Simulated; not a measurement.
Records of electronic-structure calculations.

```json
{"subject": "Gap series from Pd(111) / 4.75 Å vacuum / Pd(111)", "lattice_ang": [[2.7505, 0.0, 0.0], [-1.3753, 2.382, 0.0], [0.0, 0.0, 63.6655]], "atoms": [["Pd", 0.0, 0.0, 0.1099], ["Pd", 0.3333, 0.6667, 0.1452], ["Pd", 0.6667, 0.3333, 0.1805], ["Pd", 0.0, 0.0, 0.2158], ["Pd", 0.3333, 0.6667, 0.251], ["Pd", 0.6667, 0.3333, 0.2863], ["Pd", 0.0, 0.0, 0.3216], ["Pd", 0.3333, 0.6667, 0.3569], ["Pd", 0.6667, 0.3333, 0.3921], ["Pd", 0.0, 0.0, 0.4274], ["Pd", 0.3333, 0.6667, 0.4627], ["Pd", 0.0, 0.0, 0.5373], ["Pd", 0.3333, 0.6667, 0.5726], ["Pd", 0.6667, 0.3333, 0.6079], ["Pd", 0.0, 0.0, 0.6431], ["Pd", 0.3333, 0.6667, 0.6784], ["Pd", 0.6667, 0.3333, 0.7137], ["Pd", 0.0, 0.0, 0.749], ["Pd", 0.3333, 0.6667, 0.7842], ["Pd", 0.6667, 0.3333, 0.8195], ["Pd", 0.0, 0.0, 0.8548], ["Pd", 0.3333, 0.6667, 0.8901]], "method": "plane-wave DFT, LDA, PAW files; density and current solved under bias between two reservoirs (Landauer), atoms on ideal sites; PAW set soft_1", "program": "unnamed code", "settings_of_one_run": "cutoff 420 eV, 8×8×1 k-mesh, Fermi-Dirac occupations, smearing width 0.1 eV, left face Pd(111), right face Pd(111), gap 4.75 A, plane to plane, PAW set soft 1", "cost": "3 runs, 11 min in all on 4 threads of AMD EPYC 7R13 (Zen 3), shared host (the runs of this entry)", "notes": "The program’s warnings: xc potential rough in thin density.", "results": {"i_v_at_0p6_v_gap_3p25_a": "0.4457 G0 per cell", "i_v_at_0p6_v_gap_4p75_a": "0.07449 G0 per cell", "i_v_at_0p6_v_gap_6p5_a": "0.002168 G0 per cell", "decay_constant_beta_over_all_gaps": "1.65 Å⁻¹", "decay_constant_beta_between_the_two_widest_gaps": "2.02 Å⁻¹", "apparent_barrier_2beta_2_8m_from_the_widest_gaps": "3.89 eV"}}
```

[Logs are printed without paths, hosts, clocks, repeated set-up lines and the standing remarks that a program may print on its own settings, such as how far it seeks lower states.]

[Hosts, paths, dates, database ids (printed as entryN), source tags and the programs' standing remarks are cut or masked in the printed files.]
